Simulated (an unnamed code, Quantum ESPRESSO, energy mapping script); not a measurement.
# Spin model of CrCuO2 in the delafossite structure from collinear orders, part 2 of 2

Aim: the exchange couplings of CrCuO2 in the delafossite structure from the energies of a few collinear orders, and the ordering temperature that they give.

PBE with U = 3.78 eV on Cr d, ortho-atomic projectors, cutoff 340 eV; plane waves, U on orthogonalised atomic orbitals unless named otherwise, collinear spin, no spin–orbit coupling.

So far. Step 3 (Run 2 (compensated +−; cell A, 8 atoms)): The run ends antiferromagnetic, 3.80 meV a magnetic atom below the parallel order of its cell. Step 4 (Order 3: parallel, cell B of 12 atoms): The run ends ferromagnetic. For each magnetic atom its energy differs from the parallel run of the first cell by -9.59 meV, an error that one common reference would have brought in.

## 5. Run 4 (uncompensated ++−; cell B, 12 atoms)

Level of this step: PBE with U = 3.78 eV on Cr d, ortho-atomic projectors, GBRV potentials (Quantum ESPRESSO).

This order reverses 2.67 of the 6 neighbours at 2.97 Å, 4 of the 6 neighbours at 5.14 Å and 4 of the 6 neighbours at 5.88 Å, counted for an average magnetic atom.

File pw.in:

```
&control
  calculation = 'scf'
  prefix = 'pw'
  outdir = './tmp/'
  pseudo_dir = './pseudo/'
  verbosity = 'low'
/
&system
  ibrav = 0
  nat = 12
  ntyp = 4
  ecutwfc = 24.9895
  ecutrho = 199.916
  nbnd = 95
  occupations = 'smearing'
  smearing = 'fd'
  degauss = 0.00367493
  nspin = 2
  starting_magnetization(1) = 0.2143
  starting_magnetization(2) = -0.2143
/
&electrons
  conv_thr = 3.0e-08
  electron_maxstep = 120
  mixing_beta = 0.3
  mixing_mode = 'plain'
/
ATOMIC_SPECIES
  Cr1 51.9961 Cr.upf
  Cr2 51.9961 Cr.upf
  Cu 63.5460 Cu.upf
  O 15.9990 O.upf
CELL_PARAMETERS angstrom
  -2.96807136 0.00000000 0.00000000
  0.00000000 -3.42723360 -5.62551626
  1.48403568 -4.28404199 5.62551626
ATOMIC_POSITIONS crystal
  Cr1 0.66666667 0.83333333 0.33333333
  Cr1 0.00000000 0.50000000 0.00000000
  Cr2 0.33333333 0.16666667 0.66666667
  Cu 0.33333333 0.66666667 0.66666667
  Cu 0.66666667 0.33333333 0.33333333
  Cu 0.00000000 0.00000000 0.00000000
  O 0.40511837 0.48720407 0.81023675
  O 0.73845171 0.15387073 0.47690341
  O 0.07178504 0.82053740 0.14357008
  O 0.92821496 0.17946260 0.85642992
  O 0.26154829 0.84612927 0.52309659
  O 0.59488163 0.51279593 0.18976325
K_POINTS automatic
  7 4 7 0 0 0
HUBBARD {ortho-atomic}
U Cr1-3d 3.78
U Cr2-3d 3.78
```

Launch:

```sh
> OMP_NUM_THREADS=1 mpirun -n 8 pw.x -nk 8 -in pw.in > pw.out
```

The program printed:

```text
[banner, memory and clock lines left out]
Program PWSCF v.7.5 starts
[...]
unit-cell volume          =     868.8795 (a.u.)^3
     number of atoms/cell      =           12
[...]
number of electrons       =       135.00
     number of Kohn-Sham states=           95
     kinetic-energy cutoff     =      24.9895  Ry
     charge density cutoff     =     199.9160  Ry
[...]
The total energy is F=E-TS. E is the sum of the following terms:
     one-electron contribution =   -1235.06427028 Ry
     hartree contribution      =     686.64772912 Ry
     xc contribution           =    -227.81022808 Ry
     ewald contribution        =   -1153.41068446 Ry
     Hubbard energy            =       0.38549034 Ry
     total magnetization       =     3.00 Bohr mag/cell
     absolute magnetization    =     9.53 Bohr mag/cell
     convergence has been achieved in  16 iterations
[key lines of the parts left out:]
!    total energy              =   -1929.25196336 Ry
the Fermi energy is    12.6340 ev
```

The run ends ferrimagnetic, 2.57 meV a magnetic atom below the parallel order of its cell.

## 6. Run 5 (parallel; cell C, 8 atoms)

The parallel order again, as the reference for this cell.

File pw.in:

```
&control
  calculation = 'scf'
  prefix = 'pw'
  outdir = './tmp/'
  pseudo_dir = './pseudo/'
  verbosity = 'low'
/
&system
  ibrav = 0
  nat = 8
  ntyp = 3
  ecutwfc = 24.9895
  ecutrho = 199.916
  nbnd = 67
  occupations = 'smearing'
  smearing = 'fd'
  degauss = 0.00367493
  nspin = 2
  starting_magnetization(1) = 0.2143
/
&electrons
  conv_thr = 2.0e-08
  electron_maxstep = 120
  mixing_beta = 0.3
  mixing_mode = 'plain'
/
ATOMIC_SPECIES
  Cr 51.9961 Cr.upf
  Cu 63.5460 Cu.upf
  O 15.9990 O.upf
CELL_PARAMETERS angstrom
  1.48403568 -2.57042520 0.00000000
  2.96807136 0.00000000 0.00000000
  1.48403568 -0.85680840 11.25103253
ATOMIC_POSITIONS crystal
  Cr 0.75000000 0.75000000 0.75000000
  Cr 0.25000000 0.25000000 0.25000000
  Cu 0.00000000 0.00000000 0.00000000
  Cu 0.50000000 0.50000000 0.50000000
  O 0.94616122 0.94616122 0.16151634
  O 0.44616122 0.44616122 0.66151634
  O 0.55383878 0.55383878 0.33848366
  O 0.05383878 0.05383878 0.83848366
K_POINTS automatic
  8 8 8 0 0 0
HUBBARD {ortho-atomic}
U Cr-3d 3.78
```

The program printed:

```text
[banner, memory and clock lines left out]
Program PWSCF v.7.5 starts
[...]
unit-cell volume          =     579.2530 (a.u.)^3
     number of atoms/cell      =            8
[...]
number of electrons       =        90.00
     number of Kohn-Sham states=           67
     kinetic-energy cutoff     =      24.9895  Ry
     charge density cutoff     =     199.9160  Ry
[...]
The total energy is F=E-TS. E is the sum of the following terms:
     one-electron contribution =    -823.40925266 Ry
     hartree contribution      =     457.80692990 Ry
     xc contribution           =    -151.88157989 Ry
     ewald contribution        =    -768.94045576 Ry
     Hubbard energy            =       0.25567834 Ry
     total magnetization       =     6.00 Bohr mag/cell
     absolute magnetization    =     6.40 Bohr mag/cell
     convergence has been achieved in  16 iterations
[key lines of the parts left out:]
!    total energy              =   -1286.16868007 Ry
the Fermi energy is    12.5924 ev
```

The run ends ferromagnetic. For each magnetic atom its energy differs from the parallel run of the first cell by -16.96 meV, an error that one common reference would have brought in.

## 7. Order 6: compensated +−, cell C of 8 atoms

This order reverses 0 of the 6 neighbours at 2.97 Å, 0 of the 6 neighbours at 5.14 Å and 6 of the 6 neighbours at 5.88 Å, counted for an average magnetic atom.

Changes to pw.in since step 6:

```diff
@@ -10,6 +10,6 @@
   nat = 8
-  ntyp = 3
+  ntyp = 4
   ecutwfc = 24.9895
   ecutrho = 199.916
-  nbnd = 67
+  nbnd = 64
   occupations = 'smearing'
@@ -19,2 +19,3 @@
   starting_magnetization(1) = 0.2143
+  starting_magnetization(2) = -0.2143
 /
@@ -27,3 +28,4 @@
 ATOMIC_SPECIES
-  Cr 51.9961 Cr.upf
+  Cr1 51.9961 Cr.upf
+  Cr2 51.9961 Cr.upf
   Cu 63.5460 Cu.upf
@@ -35,4 +37,4 @@
 ATOMIC_POSITIONS crystal
-  Cr 0.75000000 0.75000000 0.75000000
-  Cr 0.25000000 0.25000000 0.25000000
+  Cr1 0.75000000 0.75000000 0.75000000
+  Cr2 0.25000000 0.25000000 0.25000000
   Cu 0.00000000 0.00000000 0.00000000
@@ -46,2 +48,3 @@
 HUBBARD {ortho-atomic}
-U Cr-3d 3.78
+U Cr1-3d 3.78
+U Cr2-3d 3.78
```

The program printed:

```text
[banner, memory and clock lines left out]
Program PWSCF v.7.5 starts
[...]
unit-cell volume          =     579.2530 (a.u.)^3
     number of atoms/cell      =            8
[...]
number of electrons       =        90.00
     number of Kohn-Sham states=           64
     kinetic-energy cutoff     =      24.9895  Ry
     charge density cutoff     =     199.9160  Ry
[...]
The total energy is F=E-TS. E is the sum of the following terms:
     one-electron contribution =    -823.40545811 Ry
     hartree contribution      =     457.80175075 Ry
     xc contribution           =    -151.88048088 Ry
     ewald contribution        =    -768.94045576 Ry
     Hubbard energy            =       0.25580816 Ry
     total magnetization       =     0.00 Bohr mag/cell
     absolute magnetization    =     6.35 Bohr mag/cell
     convergence has been achieved in  16 iterations
[key lines of the parts left out:]
!    total energy              =   -1286.16883584 Ry
the Fermi energy is    12.6406 ev
```

The run ends antiferromagnetic, 1.06 meV a magnetic atom below the parallel order of its cell.

## 8. Parallel start in cell D (8 atoms)

The parallel order again, as the reference for this cell.

This run holds the same structure in another cell (b 2.968 → 5.141 Å, c 11.381 → 5.881 Å, α 82.5 → 98.4°, β 82.5 → 104.6°, γ 60.0 → 90.0°).

File pw.in:

```
&control
  calculation = 'scf'
  prefix = 'pw'
  outdir = './tmp/'
  pseudo_dir = './pseudo/'
  verbosity = 'low'
/
&system
  ibrav = 0
  nat = 8
  ntyp = 3
  ecutwfc = 24.9895
  ecutrho = 199.916
  nbnd = 67
  occupations = 'smearing'
  smearing = 'fd'
  degauss = 0.00367493
  nspin = 2
  starting_magnetization(1) = 0.2143
/
&electrons
  conv_thr = 2.0e-08
  electron_maxstep = 120
  mixing_beta = 0.3
  mixing_mode = 'plain'
/
ATOMIC_SPECIES
  Cr 51.9961 Cr.upf
  Cu 63.5460 Cu.upf
  O 15.9990 O.upf
CELL_PARAMETERS angstrom
  -2.96807136 0.00000000 0.00000000
  0.00000000 5.14085039 0.00000000
  1.48403568 -0.85680840 -5.62551626
ATOMIC_POSITIONS crystal
  Cr 0.25000000 0.75000000 0.50000000
  Cr 0.75000000 0.25000000 0.50000000
  Cu 0.00000000 0.00000000 0.00000000
  Cu 0.50000000 0.50000000 0.00000000
  O 0.83848366 0.94616122 0.67696732
  O 0.33848366 0.44616122 0.67696732
  O 0.66151634 0.55383878 0.32303268
  O 0.16151634 0.05383878 0.32303268
K_POINTS automatic
  7 4 7 0 0 0
HUBBARD {ortho-atomic}
U Cr-3d 3.78
```

The program printed:

```text
[banner, memory and clock lines left out]
Program PWSCF v.7.5 starts
[...]
unit-cell volume          =     579.2530 (a.u.)^3
     number of atoms/cell      =            8
[...]
number of electrons       =        90.00
     number of Kohn-Sham states=           67
     kinetic-energy cutoff     =      24.9895  Ry
     charge density cutoff     =     199.9160  Ry
[...]
The total energy is F=E-TS. E is the sum of the following terms:
     one-electron contribution =    -823.39541163 Ry
     hartree contribution      =     457.79679346 Ry
     xc contribution           =    -151.88013947 Ry
     ewald contribution        =    -768.94045649 Ry
     Hubbard energy            =       0.25565790 Ry
     total magnetization       =     6.00 Bohr mag/cell
     absolute magnetization    =     6.40 Bohr mag/cell
     convergence has been achieved in  17 iterations
[key lines of the parts left out:]
!    total energy              =   -1286.16355624 Ry
the Fermi energy is    12.5861 ev
```

The run ends ferromagnetic. For each magnetic atom its energy differs from the parallel run of the first cell by 17.90 meV, an error that one common reference would have brought in.

## 9. Run 8 (compensated +−; cell D, 8 atoms)

This order reverses 4 of the 6 neighbours at 2.97 Å, 4 of the 6 neighbours at 5.14 Å and 2 of the 6 neighbours at 5.88 Å, counted for an average magnetic atom.

Changes to pw.in since step 8:

```diff
@@ -10,6 +10,6 @@
   nat = 8
-  ntyp = 3
+  ntyp = 4
   ecutwfc = 24.9895
   ecutrho = 199.916
-  nbnd = 67
+  nbnd = 64
   occupations = 'smearing'
@@ -19,2 +19,3 @@
   starting_magnetization(1) = 0.2143
+  starting_magnetization(2) = -0.2143
 /
@@ -27,3 +28,4 @@
 ATOMIC_SPECIES
-  Cr 51.9961 Cr.upf
+  Cr1 51.9961 Cr.upf
+  Cr2 51.9961 Cr.upf
   Cu 63.5460 Cu.upf
@@ -35,4 +37,4 @@
 ATOMIC_POSITIONS crystal
-  Cr 0.25000000 0.75000000 0.50000000
-  Cr 0.75000000 0.25000000 0.50000000
+  Cr1 0.25000000 0.75000000 0.50000000
+  Cr2 0.75000000 0.25000000 0.50000000
   Cu 0.00000000 0.00000000 0.00000000
@@ -46,2 +48,3 @@
 HUBBARD {ortho-atomic}
-U Cr-3d 3.78
+U Cr1-3d 3.78
+U Cr2-3d 3.78
```

The program printed:

```text
[banner, memory and clock lines left out]
Program PWSCF v.7.5 starts
[...]
unit-cell volume          =     579.2530 (a.u.)^3
     number of atoms/cell      =            8
[...]
number of electrons       =        90.00
     number of Kohn-Sham states=           64
     kinetic-energy cutoff     =      24.9895  Ry
     charge density cutoff     =     199.9160  Ry
[...]
The total energy is F=E-TS. E is the sum of the following terms:
     one-electron contribution =    -823.35554298 Ry
     hartree contribution      =     457.74347585 Ry
     xc contribution           =    -151.86918914 Ry
     ewald contribution        =    -768.94045649 Ry
     Hubbard energy            =       0.25761410 Ry
     total magnetization       =     0.00 Bohr mag/cell
     absolute magnetization    =     6.32 Bohr mag/cell
     convergence has been achieved in  15 iterations
[key lines of the parts left out:]
!    total energy              =   -1286.16409865 Ry
the Fermi energy is    12.6404 ev
```

The run ends antiferromagnetic, 3.69 meV a magnetic atom below the parallel order of its cell.

## 10. The fit

Each energy difference is a sum of couplings weighted by the pairs that the order reverses. A few near shells are fitted to the differences by least squares. Energies are those extrapolated to zero occupation width, not the free energies F.

The orders that converged (zero: parallel moments in the same cell):

| order | atoms | energy (meV a magnetic atom) | moments (μB) | moments kept as typed | opposed neighbours at 2.97, 5.14, 5.88 Å |
| --- | --- | --- | --- | --- | --- |
| parallel in cell A | 8 | 0.00 | 2.52 | yes | 0, 0, 0 |
| compensated +− in cell A | 8 | -3.80 | 2.50 | yes | 4, 4, 4 |
| parallel in cell B | 12 | 0.00 | 2.52 | yes | 0, 0, 0 |
| uncompensated ++− in cell B | 12 | -2.57 | 2.50 to 2.51 | yes | 2.67, 4, 4 |
| parallel in cell C | 8 | 0.00 | 2.52 | yes | 0, 0, 0 |
| compensated +− in cell C | 8 | -1.06 | 2.52 | yes | 0, 0, 6 |
| parallel in cell D | 8 | 0.00 | 2.52 | yes | 0, 0, 0 |
| compensated +− in cell D | 8 | -3.69 | 2.50 | yes | 4, 4, 2 |

Fitted to E = −Σ J e·e over ordered pairs of unit vectors (J > 0 favours parallel moments):

| pair | distance (Å) | neighbours | J (meV) |
| --- | --- | --- | --- |
| Cr–Cr | 2.97 | 6 | -0.505 |
| Cr–Cr | 5.14 | 6 | 0.101 |
| Cr–Cr | 5.88 | 6 | -0.0851 |

A numerical setting here is looser than careful runs use (cutoff 340 eV); how much that matters here was not tested apart from the other changes.

The first set of runs (PBE+U (3.15 eV), QE, GBRV) serves for comparison.

| quantity | this set | first set |
| --- | --- | --- |
| J at 2.97 Å, meV | -0.505 | -0.377 |
| J at 5.14 Å, meV | 0.101 | 0.0364 |
| J at 5.88 Å, meV | -0.0851 | -0.111 |

The coupling that led in the first set goes from -0.377 to -0.505 meV.

[Logs and program files are shortened in this print: banners, set-up blocks, solver, clock and traceback lines can be left out without a mark of their own.]

[Logs are printed without paths, hosts, clocks, repeated set-up lines and the standing remarks that a program may print on its own settings, such as how far it seeks lower states.]

[Hosts, paths, dates, database ids (printed as entryN), source tags and the programs' standing remarks are cut or masked in the printed files.]

[Where a cell is said to come from a database of computed structures, the database is the Materials Project.]
